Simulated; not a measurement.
# Resistivity from frozen vibrations: Mo(100) with 4 thermally displaced layers, 2x2

How much do lattice vibrations at 80 K scatter the electrons of Mo? Layers with random displacements are laid between perfect leads, and the resistance is followed against their length. The measured value for the pure metal at this temperature is 0.482 µΩ cm (CRC Handbook of Chemistry and Physics, 84th ed., 2003, Electrical Resistivity of Pure Metals).

Main program and level: unnamed code; plane-wave DFT, PBE, PAW files; ballistic transport by layer matching (Landauer), zero bias; PAW set soft_1.

**1. The starting structure**

The cell holds 56 atoms: 56 Mo. Cell: a = 6.294 Å, b = 6.294 Å, c = 22.029 Å, α = 90.0°, β = 90.0°, γ = 90.0°. It derives from Mo. Regions: lead, 40 atoms (40 Mo); scattering region, 16 atoms (16 Mo). The structure is stacked along c, and the current runs across the ab planes.

**2. With 4 displaced layers**

Each atom of 4 layers is moved at random, by amounts drawn from a normal law 0.0319 Å wide in each direction from the Debye model (450 K) at 80 K. The layers about the cell's end stay perfect and serve as the lead. Disorder leaves little or no symmetry, which makes such runs dear. Energies from -0.05 to 0.05 eV in steps of 0.05 eV are too few for the program's thermal sum, so it prints no conductance; for a metal the transmission near the Fermi level serves, at a fraction of the cost.

Input file input.yaml:

```yaml
crystal:
  lattice:
    - [6.294, 0.0, 0.0]
    - [0.0, 6.294, 0.0]
    - [0.0, 0.0, 22.029]
  atoms:
    - { symbol: Mo, position: [0.0, 0.0, 0.0357142857] }
    - { symbol: Mo, position: [0.0, 0.5, 0.0357142857] }
    - { symbol: Mo, position: [0.5, 0.0, 0.0357142857] }
    - { symbol: Mo, position: [0.5, 0.5, 0.0357142857] }
    - { symbol: Mo, position: [0.25, 0.25, 0.1071428571] }
    - { symbol: Mo, position: [0.25, 0.75, 0.1071428571] }
    - { symbol: Mo, position: [0.75, 0.25, 0.1071428571] }
    - { symbol: Mo, position: [0.75, 0.75, 0.1071428571] }
    - { symbol: Mo, position: [0.0, 0.0, 0.1785714286] }
    - { symbol: Mo, position: [0.0, 0.5, 0.1785714286] }
    - { symbol: Mo, position: [0.5, 0.0, 0.1785714286] }
    - { symbol: Mo, position: [0.5, 0.5, 0.1785714286] }
    - { symbol: Mo, position: [0.25, 0.25, 0.25] }
    - { symbol: Mo, position: [0.25, 0.75, 0.25] }
    - { symbol: Mo, position: [0.75, 0.25, 0.25] }
    - { symbol: Mo, position: [0.75, 0.75, 0.25] }
    - { symbol: Mo, position: [0.0, 0.0, 0.3214285714] }
    - { symbol: Mo, position: [0.0, 0.5, 0.3214285714] }
    - { symbol: Mo, position: [0.5, 0.0, 0.3214285714] }
    - { symbol: Mo, position: [0.5, 0.5, 0.3214285714] }
    - { symbol: Mo, position: [0.2499654394, 0.2552961049, 0.3939297984] }
    - { symbol: Mo, position: [0.2536650331, 0.7581950615, 0.3911133876] }
    - { symbol: Mo, position: [0.7468260352, 0.2433141368, 0.3927012864] }
    - { symbol: Mo, position: [0.7550562453, 0.7498888887, 0.3935743986] }
    - { symbol: Mo, position: [0.9903267255, 0.000744513, 0.4629738845] }
    - { symbol: Mo, position: [0.0089879164, 0.5044896772, 0.4656588817] }
    - { symbol: Mo, position: [0.499707109, 0.0031026179, 0.4652373062] }
    - { symbol: Mo, position: [0.49825646, 0.4974820519, 0.4641197035] }
    - { symbol: Mo, position: [0.2469348966, 0.2469911542, 0.5353044031] }
    - { symbol: Mo, position: [0.2463123821, 0.7538795377, 0.5334056589] }
    - { symbol: Mo, position: [0.7541692868, 0.2468330671, 0.5349246219] }
    - { symbol: Mo, position: [0.7431613306, 0.7492697737, 0.5353560607] }
    - { symbol: Mo, position: [0.000969246, 0.9972977653, 0.6072784689] }
    - { symbol: Mo, position: [0.0092121977, 0.5020705627, 0.6063130548] }
    - { symbol: Mo, position: [0.5048251214, 0.9993479437, 0.6080018549] }
    - { symbol: Mo, position: [0.5031020365, 0.4980202281, 0.6043508318] }
    - { symbol: Mo, position: [0.25, 0.25, 0.6785714286] }
    - { symbol: Mo, position: [0.25, 0.75, 0.6785714286] }
    - { symbol: Mo, position: [0.75, 0.25, 0.6785714286] }
    - { symbol: Mo, position: [0.75, 0.75, 0.6785714286] }
    - { symbol: Mo, position: [0.0, 0.0, 0.75] }
    - { symbol: Mo, position: [0.0, 0.5, 0.75] }
    - { symbol: Mo, position: [0.5, 0.0, 0.75] }
    - { symbol: Mo, position: [0.5, 0.5, 0.75] }
    - { symbol: Mo, position: [0.25, 0.25, 0.8214285714] }
    - { symbol: Mo, position: [0.25, 0.75, 0.8214285714] }
    - { symbol: Mo, position: [0.75, 0.25, 0.8214285714] }
    - { symbol: Mo, position: [0.75, 0.75, 0.8214285714] }
    - { symbol: Mo, position: [0.0, 0.0, 0.8928571429] }
    - { symbol: Mo, position: [0.0, 0.5, 0.8928571429] }
    - { symbol: Mo, position: [0.5, 0.0, 0.8928571429] }
    - { symbol: Mo, position: [0.5, 0.5, 0.8928571429] }
    - { symbol: Mo, position: [0.25, 0.25, 0.9642857143] }
    - { symbol: Mo, position: [0.25, 0.75, 0.9642857143] }
    - { symbol: Mo, position: [0.75, 0.25, 0.9642857143] }
    - { symbol: Mo, position: [0.75, 0.75, 0.9642857143] }
kpoints:
  mp_grid: { grid: [4, 4, 1] }
hamiltonian:
  xc: pbe
  pseudopotentials: { kind: paw, paw: { folder: soft_1 } }
scf:
  occupations: { method: fermi_dirac, width: 0.1 }
output:
  transmission: { leads: [[0, 4]], kmesh: [8, 8], e_range: [-0.05, 0.05], de: 0.05 }
  write_potential: true
  write_density: true
  volumetric_format: npy
  elf: true
```

Started as:

```sh
$ dft run input.yaml --threads 4 --pin off --max-ram 15360MiB --backend cpu --events-out ev --progress --plain --runs-dir out
```

Numbers of over 12 decimals in the logs are rounded to 6 here.

Output:

```text
Engine: dft, aarch64-unknown-linux-gnu
Pseudopotentials: kind: paw
Pseudopotential: Mo, paw, valence charge 14, recommended cutoff 420 eV (normal), soft_1/Mo.paw
Functional definition: PBE
  parameter kappa = 0.804
  parameter beta = 0.066725
  exchange = pbe_x(kappa = kappa, mu = beta*pi^2/3)
  correlation = pbe_c(beta = beta)
Crystal: 56 atoms, lattice volume = 872.666 Å³
Basis set: ecut = 420 eV, 17109 PW (Γ)
Bands: 471, of which v1, the nominal top of the filled ones, is band 392 counted from 1 (391 counted from 0)
Symmetry: 1 space group operations
Space group: P1 (ITA 1), of the structure as read, at distance tolerance 9.6e-5 Å
k-points: 10 of 16 (time reversal used)
Non-local potential: Mo, projectors of the file, l = 0: 3, l = 1: 2, l = 2: 2, l = 3: 1
PAW form: soft (Blöchl's): semilocal exchange-correlation on the pseudo side does not see the compensation charge
PAW one-centre angular grid: Mo, 590 points (default); XC on 64 Gauss nodes
Initial density: superposition of atomic densities (chi_scale 0.1, normalization cell)
Initial wavefunctions: pseudopotential atomic-orbital guess
Functional: x = pbe(κ = 0.804, μ = 0.219515), c = pbe(β = 0.066725)
SCF iter   1: F=—  HF=-277573.605213 eV  |F-HF|=—  |Δ(HF+E_count)|=         —  Δρ=1.06e-1  dr2=9.88e1  ethr=3.10e-3  ⟨swp⟩=4.2  Hψ=16594  notcnv=0
preconditioner: auto → Kerker (q_TF=auto, 2.680 Å⁻¹)  [metal: Δε(μ)=0.063 eV  Ē_g=4.671 eV  σ=0.100 eV  W_gap=0.15  n_scr=286 (ndim 8)  ℏωp=23.0 eV  f_vac=0.000  D(μ)=36.86/eV (n_scr^D=302)]
SCF iter   2: F=—  HF=-277548.074426 eV  |F-HF|=—  |Δ(HF+E_count)|=    2.55e1  Δρ=5.92e-2  dr2=2.87e1  ethr=3.10e-3  ⟨swp⟩=2.0  Hψ=9364  notcnv=0
SCF iter   3: F=—  HF=-277539.061258 eV  |F-HF|=—  |Δ(HF+E_count)|=    9.01e0  Δρ=8.00e-3  dr2=2.19e-1  ethr=3.10e-3  ⟨swp⟩=2.2  Hψ=8628  notcnv=0
SCF iter   4: F=—  HF=-277539.118661 eV  |F-HF|=—  |Δ(HF+E_count)|=   5.74e-2  Δρ=9.17e-4  dr2=5.98e-3  ethr=2.80e-5  ⟨swp⟩=2.9  Hψ=8797  notcnv=0
SCF iter   5: F=—  HF=-277539.119022 eV  |F-HF|=—  |Δ(HF+E_count)|=   3.61e-4  Δρ=1.54e-4  dr2=7.35e-5  ethr=7.62e-7  ⟨swp⟩=2.0  Hψ=8075  notcnv=0
SCF iter   6: F=—  HF=-277539.118042 eV  |F-HF|=—  |Δ(HF+E_count)|=   9.80e-4  Δρ=2.40e-5  dr2=2.46e-6  ethr=9.38e-9  ⟨swp⟩=2.0  Hψ=8806  notcnv=0
SCF iter   7: F=—  HF=-277539.118042 eV  |F-HF|=—  |Δ(HF+E_count)|=   1.93e-7  Δρ=3.90e-6  dr2=1.05e-7  ethr=1.28e-11  ⟨swp⟩=7.5  Hψ=15322  notcnv=0
SCF iter   8: F=-277539.118042 eV  HF=-277539.118042 eV  |F-HF|=4.13e-9  |Δ(HF+E_count)|=   2.91e-9  Δρ=7.17e-7  dr2=6.64e-9  ethr=1.28e-11  ⟨swp⟩=2.0  Hψ=8674  notcnv=0
SCF 1 converged in 8 iterations: F = -277539.118042 eV  dr2 = 6.64e-9
  greatest PAW one-centre occupation: 0.999 electrons in one spin orbital (limit 2), on the Mo atom at site 24 (counted from 0), in its partial waves of l = 0
transmission: 144 of 1428 steps passed
transmission: 288 of 1428 steps passed
[...]
transmission: 1428 of 1428 steps passed
SCF converged after 8 iterations
Free energy (F): -277539.118042 eV
Harris-Foulkes:  -277539.118042 eV  (|F-HF|=4.13e-9)
Internal energy: -277537.683636 eV  (E = F + TS)
E sigma→0 (E₀):  -277538.400839 eV
Entropy (-TS):   -1.434406 eV (-25.614 meV/atom)
Fermi energy:    21.186611 eV
--- Per-component energies (eV) ---
  E_band       = -3032.167352
  E_kinetic    = 23664.181299
  E_local      = -43031.113132  (includes V_loc(G=0)·N_el)
  E_nonlocal   = 8292.847962
  E_hartree    = 14655.250381
  E_xc         = -9881.644651
  E_vxc        = -12321.035154  (∫ρ·V_xc dr)
  E_paw        = -179861.950589  (= ΣΔE_a)
  E_vpaw       = -8947.549404  (= ΣTr[D̂ρ^β])
  E_aug_tail   = 0.002635  (compensation charges beyond the density's cutoff)
  E_ewald      = -91375.257543
  E_smearing   = -1.434406  (= −TS)
  E_closure    = 0.000000  (closes the sum)
  Σ components = -277539.118042   (vs F -277539.118042, Δ=0.00e0)
--- Band table (eV; the first three rows and the last of 10) ---
  k-point 0: bands = [... 388 lower, 21.1513, 21.1666, 21.1730, 21.1747, 21.1816, 21.1873, 21.2049, 21.2295, ... 75 higher]
  k-point 1: bands = [... 388 lower, 21.1824, 21.1854, 21.1950, 21.2530, 21.2668, 21.2804, 21.2953, 21.3102, ... 75 higher]
  k-point 2: bands = [... 388 lower, 21.2020, 21.2337, 21.2603, 21.2712, 21.2814, 21.3033, 21.3530, 21.3546, ... 75 higher]
  k-point 9: bands = [... 388 lower, 20.3514, 20.3662, 20.3968, 20.4124, 21.4523, 21.4626, 21.4649, 21.4845, ... 75 higher]
--- Transmission ---
  basis      : 349 plane waves across, 42 finite elements along
  points     : 34, standing for a mesh of 8 x 8
  energies   : 3 from -0.050000 to 0.050000 eV about the Fermi level, 0.050000 eV apart; the leads are filled to 0.000000 eV, and channels, transmission and decay are at 0.000000 eV
  crystal 0  : Mo4, at the sites [0, 4], period 1.5735 Å, over 15.73 Å; its Hamiltonian steps by up to 0.7 meV
    offset         : up to 0.0000 Å between an atom of the period and one for which it stands
    channels       : 6.781250e0 a spin
    conductance    : none, the energies end too early or step too widely for 300 K: set another output.transmission.e_range or a lower de, or, where they end at an eighth of basis.ecutwfc, a higher one
    slowest decay  : 0.0513 /Å at (0.5000, 0.3750)
  junction   : crystal 0 to crystal 0, 0.70 to 21.15 Å
    transmission   : 6.570890e0 a spin
    conductance    : none, the energies end too early or step too widely for 300 K: set another output.transmission.e_range or a lower de, or, where they end at an eighth of basis.ecutwfc, a higher one
```

The job ended after 15 min (4 threads of Arm Neoverse V1, shared host; peak memory 7.7 GiB; 55 min of CPU time).

The column dr2 measures how far the density is from self-consistency, as an energy; F and HF (Harris–Foulkes) agree once it is small.

Numbers from this step:

* free energy: -277539.1180 eV
* energy at zero smearing: -277538.4008 eV
* Fermi energy: 21.19 eV
* cell area: 39.61 Å²
* transmission per spin nearest the Fermi level: 6.571
* open channels per spin nearest the Fermi level: 6.781
* step of the lead's potential: 0.7 meV

Per spin. Table of transmission, zone mean by energy, zero at the Fermi level:

```
energy (eV)  transmission, zone mean
    -0.0500                     6.35
     0.0000                     6.57
     0.0500                     6.60
```

Per spin. Table of open channels, zone mean, lead by energy, zero at the Fermi level:

```
energy (eV)  open channels, zone mean, lead
    -0.0500                            6.59
     0.0000                            6.78
     0.0500                            6.88
```

Transmission over k1 and k2. At 0.0000 eV from the Fermi level.

Ten even steps from '_' (0.0) to '@' (14.4):
```
____..--==--..__
::..--##@@##--..
::--##@@@@@@##--
::==@@@@@@@@@@==
::--##@@@@@@##--
::..--##@@##--..
____..--==--..__
____::::::::::__
```
Columns: k1 (b1) from -0.5 to 0.375; rows upwards: k2 (b2) from -0.5 to 0.375.

Open channels over k1 and k2. At 0.0000 eV from the Fermi level.

Ten even steps from '0' (0.0) to '9' (15.0):
```
00134310
21489841
23899983
24999994
23899983
21489841
00134310
00222220
```
Columns: k1 (b1) from -0.5 to 0.375; rows upwards: k2 (b2) from -0.5 to 0.375.

Electrostatic potential energy in the ca plane at fractional y = 0.000, with atoms of Mo within 0.2 Å of it. With pseudopotentials it is smooth inside the atoms' cores, unlike the true potential.

Ten even steps from '0' (-56 eV) to '9' (22 eV), each cell a mean:
```
72003799952014899840016999730026999620047998
86446899985347999963347999964468999853469999
98889999998889999997789999998889999988899999
99999999999999999999999999999999999999999999
99999999999999999999999999999999999999999999
98889999998789999998789999987789999988899999
85346899985347999974347999863358999853469999
72003799951014899841015899730026999620037998
62002799851003899840005899730026999610037998
74124899973125899962136999852247999731258999
97668999987668999986678999986679999976689999
99999999999999999999999999999999999999999999
99999999999999999999999999999999999999999999
99999999999999999999999999999999999999999999
97667999987568999987679999976679999976689999
74124899963125899863247999841147999731258999
62002799851003899730015999720026999610037998
```
Columns run along c (16.0 Å, from fractional 0.14 to 0.86 of the cell; values clipped at the 3rd and 97th percentile), rows up along a (6.3 Å). Atoms in or near the plane, at fractional coordinates: Mo at (0.18, 0.00), Mo at (0.18, 0.50), Mo at (0.32, 0.00), Mo at (0.32, 0.50), Mo at (0.46, 0.99), Mo at (0.47, 0.50), Mo at (0.61, 0.00), Mo at (0.61, 0.50), Mo at (0.75, 0.00), Mo at (0.75, 0.50).

ELF in the ca plane at fractional y = 0.000, with atoms of Mo within 0.2 Å of it. It is the smooth field of the valence electrons, not physical close to the nuclei.

Ten even steps from '0' (0.17) to '9' (0.70), each cell a mean:
```
29888113049797022078794031189893030398981230
15774135226773144148872253147751352257741452
21001355421001355311112454310012454210013554
53224544453124544542135444542235434532245445
53224544443124544542235444532135444531245445
21011345421011355321012455311112454210113554
15775135226773144137762253158862252267741442
29888113049797022069795031188793030398981130
39669112059587012078595021187693030495781120
28997124139995133159994143169982141289961341
12332245312332255213331354213321453123322453
42002444431013444431013444420024444420024444
54334543454235533553345434543345434542355435
42002444431013444431024444420024444410024444
12332245313432255212221354224421453124322453
28997124139995133159982142179982141289961241
39669112059487011078694021196693030495781120
```
Columns run along c (16.0 Å, from fractional 0.14 to 0.86 of the cell), rows up along a (6.3 Å). Atoms in or near the plane, at fractional coordinates: Mo at (0.18, 0.00), Mo at (0.18, 0.50), Mo at (0.32, 0.00), Mo at (0.32, 0.50), Mo at (0.46, 0.99), Mo at (0.47, 0.50), Mo at (0.61, 0.00), Mo at (0.61, 0.50), Mo at (0.75, 0.00), Mo at (0.75, 0.50).

Valence density in the ca plane at fractional y = 0.000, with atoms of Mo within 0.2 Å of it. It is the smooth field of the valence electrons, not physical close to the nuclei.

Ten even steps from '0' (0.2 e/Å³) to '9' (7.0 e/Å³), each cell a mean:
```
15884000016973000038961000048851000159830000
01331000002331000013430000013310000023310000
00000000000000000000000000000000000000000000
00000000000000000000000000000000000000000000
00000000000000000000000000000000000000000000
00000000000000000000000000000000000000000000
02331000002431000013420000014420000024310000
15884000016973000027972000048951000159830000
16995000027983000038982000049961000169940000
03663000014652000015641000025630000036620000
00110000001110000001110000001100000001100000
00000000000000000000000000000000000000000000
00000000000000000000000000000000000000000000
00000000000000000000000000000000000000000000
00110000001110000001100000001100000001100000
03663000014752000015630000036630000146620000
16995000027983000048971000059961000169940000
```
Columns run along c (16.0 Å, from fractional 0.14 to 0.86 of the cell), rows up along a (6.3 Å). Atoms in or near the plane, at fractional coordinates: Mo at (0.18, 0.00), Mo at (0.18, 0.50), Mo at (0.32, 0.00), Mo at (0.32, 0.50), Mo at (0.46, 0.99), Mo at (0.47, 0.50), Mo at (0.61, 0.00), Mo at (0.61, 0.50), Mo at (0.75, 0.00), Mo at (0.75, 0.50).

Over the solved energies the transmission per spin lies between 6.35 and 6.60, out of 6.75 channels of the lead on average (up to 6.88).

(Part 1 of 2 ends here.)

[Logs are printed without paths, hosts, clocks, repeated set-up lines and the standing remarks that a program may print on its own settings, such as how far it seeks lower states.]

[Hosts, paths, dates, database ids (printed as entryN), source tags and the programs' standing remarks are cut or masked in the printed files.]
